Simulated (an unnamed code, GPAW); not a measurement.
# Ballistic transport through an Ir chain with two Mg atoms in line, cheap and dear, part 2 of 2

Aim: T(E), conductance and thermopower of an Ir chain with two Mg atoms in line, and what cheaper settings cost in accuracy.

GPAW 26.7.0 and the unnamed code; GPAW LCAO, PAW setups; Landauer transmission from Green's functions with principal layers (ASE), zero bias.

So far, transmission at the Fermi level (one spin): step 4 (GPAW, dzp) 0.886; step 5 (basis szp(dzp)) 0.870; step 6 (basis sz(dzp)) 0.886.

## (7) LDA in the dzp basis: xc = "LDA"

Back in the dzp basis, the functional changes from PBE to LDA, to set the spread between functionals beside that between bases.

The input, run.py:

```python
import json
import numpy as np
from ase import Atoms
from ase.transport.calculators import TransportCalculator
from gpaw import GPAW, FermiDirac
from gpaw.lcao.tools import get_lcao_hamiltonian
from scipy.linalg import eigh

# The junction with lead layers at both ends, along the third cell vector
device = Atoms(
    ['Ir', 'Ir', 'Ir', 'Ir', 'Ir', 'Ir', 'Ir', 'Mg', 'Mg', 'Ir', 'Ir', 'Ir', 'Ir', 'Ir', 'Ir', 'Ir'],
    positions=[
        [4.50000, 4.50000, 1.15000],
        [4.50000, 4.50000, 3.45000],
        [4.50000, 4.50000, 5.75000],
        [4.50000, 4.50000, 8.05000],
        [4.50000, 4.50000, 10.35000],
        [4.50000, 4.50000, 12.65000],
        [4.50000, 4.50000, 14.95000],
        [4.50000, 4.50000, 17.51990],
        [4.50000, 4.50000, 20.51990],
        [4.50000, 4.50000, 23.08980],
        [4.50000, 4.50000, 25.38980],
        [4.50000, 4.50000, 27.68980],
        [4.50000, 4.50000, 29.98980],
        [4.50000, 4.50000, 32.28980],
        [4.50000, 4.50000, 34.58980],
        [4.50000, 4.50000, 36.88980]],
    cell=[[9.0, 0.0, 0.0], [0.0, 9.0, 0.0], [0.0, 0.0, 38.0398]],
    pbc=True)

# One principal layer of the lead: the first 5 atoms of the device
lead = Atoms(
    ['Ir', 'Ir', 'Ir', 'Ir', 'Ir'],
    positions=[
        [4.50000, 4.50000, 1.15000],
        [4.50000, 4.50000, 3.45000],
        [4.50000, 4.50000, 5.75000],
        [4.50000, 4.50000, 8.05000],
        [4.50000, 4.50000, 10.35000]],
    cell=[[9.0, 0.0, 0.0], [0.0, 9.0, 0.0], [0.0, 0.0, 11.5]],
    pbc=True)

settings = dict(mode='lcao', basis='dzp', xc='LDA', h=0.2,
                occupations=FermiDirac(0.1), maxiter=250,
                mixer=dict(beta=0.1, nmaxold=8, weight=100.0),
                convergence=dict(density=0.0001))
energies = np.arange(-2, 2 + 1e-9, 0.05)
eta = 0.0001
n1, n2 = 1, 1
# k and -k transmit alike, so half of the mesh across the current serves
mesh = [(i, j) for i in range(n1) for j in range(n2) if (i, j) <= (-i % n1, -j % n2)]
weights = np.array([1 if (i, j) == (-i % n1, -j % n2) else 2 for i, j in mesh]) / (n1 * n2)

# [... helper functions left out ...]
fermi_lead = ground_state(lead, (1, 1, 10), 'lead.txt')
fermi_device = ground_state(device, (1, 1, 2), 'device.txt')
# [... loop over the mesh left out, but for ...]
        # Shift the lead onto the potential of the device's first layer
        shift = ((H[:, 0, 0] - H0[:, 0, 0]) / S0[0, 0]).real.mean()
# [...]
kT = 8.617333e-5 * 300
bias = [0.1, 0.2, 0.5, 1.0, 1.5, 2.0]
# [... integrals and printing left out ...]
```

On the command line:

```bash
OMP_NUM_THREADS=1 OPENBLAS_NUM_THREADS=2 python run.py
```

The program printed:

```text
basis functions: device 416, principal layer 135
Fermi level: lead -4.1773 eV, device -3.9072 eV; lead shifted by 0.0021 eV
largest coupling past the next layer 1.53e-06 eV, largest misfit of the first layer 0.229 eV
  E-E_F (eV)   T (one spin)  [channel counts left out]
    -2.000    9.6097e-01
    -1.950    9.8171e-01
    -1.900    9.9292e-01
[...]
1.950    8.1568e-01
     2.000    8.1175e-01
conductance at 300 K: 0.89819 G0 a cell; thermopower 1.005 uV/K
current from the zero-bias T(E) at 0.1 V: 6.9585 uA
current from the zero-bias T(E) at 0.2 V: 13.914 uA
current from the zero-bias T(E) at 0.5 V: 34.749 uA
current from the zero-bias T(E) at 1.0 V: 69.522 uA
current from the zero-bias T(E) at 1.5 V: 104.69 uA
current from the zero-bias T(E) at 2.0 V: 140.47 uA
```

Numbers from this step:

| Property | Result |
| --- | --- |
| conductance | 0.8982 G₀ |
| largest coupling past the next principal layer | 1.53e-6 eV |
| largest misfit of the first principal layer | 0.2289 eV |
| shift that aligns the lead | 0.002095 eV |
| basis functions of the junction | 416 |
| basis functions of a principal layer | 135 |
| transmission at the Fermi level (one spin) | 0.8985 |

The conductance, 0.898 G₀, lies 1.5 % above that of the dzp run.

## (8) The ladder

Results by setting:

```csv
no.,run,conductance (G₀)
1,dzp,0.8852
2,szp,0.8704
3,sz,0.8869
4,dzp LDA,0.8982
```

## (9) K-points along the lead 40, smearing 0.3, mixing 0.15

The lead's own mesh along the current sets its density and potential; where the lead is aligned to the junction's end layer, a rigid shift drops out. Smearing helps the SCF of a metal converge, but it blurs occupations at band edges near the Fermi level. Mixing changes the road to self-consistency, not its end. The mixing history changes the road to self-consistency, not its end.

Changes to run.py since step 7:

```diff
@@ -43,5 +43,5 @@
 
-settings = dict(mode='lcao', basis='dzp', xc='LDA', h=0.2,
-                occupations=FermiDirac(0.1), maxiter=250,
-                mixer=dict(beta=0.1, nmaxold=8, weight=100.0),
+settings = dict(mode='lcao', basis='dzp', xc='PBE', h=0.2,
+                occupations=FermiDirac(0.3), maxiter=250,
+                mixer=dict(beta=0.15, nmaxold=3, weight=100.0),
                 convergence=dict(density=0.0001))
@@ -55,3 +55,3 @@
 # [... helper functions left out ...]
-fermi_lead = ground_state(lead, (1, 1, 10), 'lead.txt')
+fermi_lead = ground_state(lead, (1, 1, 40), 'lead.txt')
 fermi_device = ground_state(device, (1, 1, 2), 'device.txt')
```

The program printed:

```text
basis functions: device 416, principal layer 135
Fermi level: lead -3.8240 eV, device -3.5772 eV; lead shifted by -0.0018 eV
largest coupling past the next layer 1.48e-06 eV, largest misfit of the first layer 0.116 eV
  E-E_F (eV)   T (one spin)  [channel counts left out]
    -2.000    9.9031e-01
    -1.950    9.9585e-01
    -1.900    9.9778e-01
    -1.850    9.9838e-01
    -1.800    9.9792e-01
    -1.750    9.9648e-01
    -1.700    9.9479e-01
    -1.650    9.9291e-01
    -1.600    9.9088e-01
    -1.550    9.8870e-01
    -1.500    9.8632e-01
    -1.450    9.8372e-01
    -1.400    9.8090e-01
    -1.350    9.7790e-01
    -1.300    9.7477e-01
    -1.250    9.7158e-01
[...]
1.650    1.0299e+00
     1.700    1.0300e+00
     1.750    1.0172e+00
     1.800    9.8059e-01
     1.850    8.9639e-01
     1.900    8.0868e-01
     1.950    8.0413e-01
     2.000    7.9934e-01
conductance at 300 K: 0.86568 G0 a cell; thermopower 0.8768 uV/K
current from the zero-bias T(E) at 0.1 V: 6.7076 uA
current from the zero-bias T(E) at 0.2 V: 13.417 uA
current from the zero-bias T(E) at 0.5 V: 33.569 uA
current from the zero-bias T(E) at 1.0 V: 67.372 uA
current from the zero-bias T(E) at 1.5 V: 101.76 uA
current from the zero-bias T(E) at 2.0 V: 137.22 uA
```

The run finished with changed settings (lead_nz = 40, width = 0.3, beta = 0.15 and nmaxold = 3); it serves as a test.

Side by side:

```csv
quantity,this run,sound run,difference
conductance (G₀),0.86568,0.88523,-0.0195
largest coupling past the next principal layer (eV),1.484e-6,1.484e-6,1.7e-10
largest misfit of the first principal layer (eV),0.11632,0.22030,-0.104
shift that aligns the lead (eV),-0.0018020,-1.838e-4,-0.00162
transmission at the Fermi level (one spin),0.86560,0.88557,-0.0200
```

One result that differs is the largest misfit of the first principal layer, 0.116 eV against 0.220 eV.

## (10) SCF mesh 1×1×6, potential alignment off, density threshold 0.01

The SCF mesh sets the Fermi level of the repeated cell. Without the shift, lead and junction are matched by their Fermi levels alone. The Hamiltonian is taken from the last density. The density threshold is one of the tests that end the cycle; the energy must settle too, so a loose value may not be the test that decides.

Changes to run.py since step 9:

```diff
@@ -44,5 +44,5 @@
 settings = dict(mode='lcao', basis='dzp', xc='PBE', h=0.2,
-                occupations=FermiDirac(0.3), maxiter=250,
-                mixer=dict(beta=0.15, nmaxold=3, weight=100.0),
-                convergence=dict(density=0.0001))
+                occupations=FermiDirac(0.1), maxiter=250,
+                mixer=dict(beta=0.1, nmaxold=8, weight=100.0),
+                convergence=dict(density=0.01))
 energies = np.arange(-2, 2 + 1e-9, 0.05)
@@ -55,7 +55,7 @@
 # [... helper functions left out ...]
-fermi_lead = ground_state(lead, (1, 1, 40), 'lead.txt')
-fermi_device = ground_state(device, (1, 1, 2), 'device.txt')
+fermi_lead = ground_state(lead, (1, 1, 10), 'lead.txt')
+fermi_device = ground_state(device, (1, 1, 6), 'device.txt')
 # [... loop over the mesh left out, but for ...]
-        # Shift the lead onto the potential of the device's first layer
-        shift = ((H[:, 0, 0] - H0[:, 0, 0]) / S0[0, 0]).real.mean()
+        # Lead and device are aligned by their Fermi levels alone
+        shift = 0.0
 # [...]
```

The program printed:

```text
basis functions: device 416, principal layer 135
Fermi level: lead -3.8765 eV, device -3.6436 eV; lead shifted by 0.0000 eV
largest coupling past the next layer 1.48e-06 eV, largest misfit of the first layer 0.343 eV
  E-E_F (eV)   T (one spin)  [channel counts left out]
    -2.000    9.8694e-01
    -1.950    9.8852e-01
    -1.900    9.8330e-01
    -1.850    9.8509e-01
    -1.800    9.8563e-01
    -1.750    9.8614e-01
    -1.700    9.7845e-01
    -1.650    9.7775e-01
    -1.600    9.7838e-01
    -1.550    9.8023e-01
    -1.500    9.8202e-01
    -1.450    9.8261e-01
    -1.400    9.8113e-01
    -1.350    9.7696e-01
    -1.300    9.6969e-01
    -1.250    9.5704e-01
[...]
1.650    1.0927e+00
     1.700    1.1279e+00
     1.750    1.1621e+00
     1.800    1.1864e+00
     1.850    1.1788e+00
     1.900    1.0727e+00
     1.950    7.8678e-01
     2.000    7.8367e-01
conductance at 300 K: 0.86129 G0 a cell; thermopower 0.791 uV/K
current from the zero-bias T(E) at 0.1 V: 6.6742 uA
current from the zero-bias T(E) at 0.2 V: 13.357 uA
current from the zero-bias T(E) at 0.5 V: 33.433 uA
current from the zero-bias T(E) at 1.0 V: 67.119 uA
current from the zero-bias T(E) at 1.5 V: 101.69 uA
current from the zero-bias T(E) at 2.0 V: 136.84 uA
```

The run finished with changed settings (scf_mesh = [1, 1, 6], align = false and conv = 0.01); it serves as a test.

The two runs compared:

```csv
quantity,this run,sound run,difference
conductance (G₀),0.86129,0.88523,-0.0239
largest coupling past the next principal layer (eV),1.484e-6,1.484e-6,2.1e-10
largest misfit of the first principal layer (eV),0.34294,0.22030,0.123
shift that aligns the lead (eV),0,-1.838e-4,1.8e-4
transmission at the Fermi level (one spin),0.86254,0.88557,-0.0230
```

The two runs differ clearly in the largest misfit of the first principal layer: 0.343 eV against 0.220 eV.

## (11) Outcome

```json
{"conductance": "0.885 G₀", "transmission at the Fermi level, mean of the spins": "0.886"}
```

In words: In the dzp basis the junction conducts 0.885 G₀ at 300 K, with T = 0.886 a spin at the Fermi level; the sz basis reaches that conductance within 10 %. At the Fermi level one eigenchannel carries the current (0.88). The geometry was built from estimated bond lengths and not relaxed, so the numbers describe this model structure. The run had no spin polarisation, so a magnetic state, which chains and small molecules with open shells often have, wasn't tested. Spin-orbit coupling is left out, which matters for the heavy atoms here. An evenly spaced straight chain is an idealisation: free chains tend to dimerise, zigzag or, where a band edge lies near the Fermi level, turn magnetic. The currents use the zero-bias T(E) throughout, which holds only while the bias is small against the distance to the nearest feature. The thermopower isn't quoted: it samples T(E) farther from the Fermi level than the conductance does, and the energy grid wasn't tested for it.

[Logs are printed without paths, hosts, clocks, repeated set-up lines and the standing remarks that a program may print on its own settings, such as how far it seeks lower states.]

[Hosts, paths, dates, database ids (printed as entryN), source tags and the programs' standing remarks are cut or masked in the printed files.]
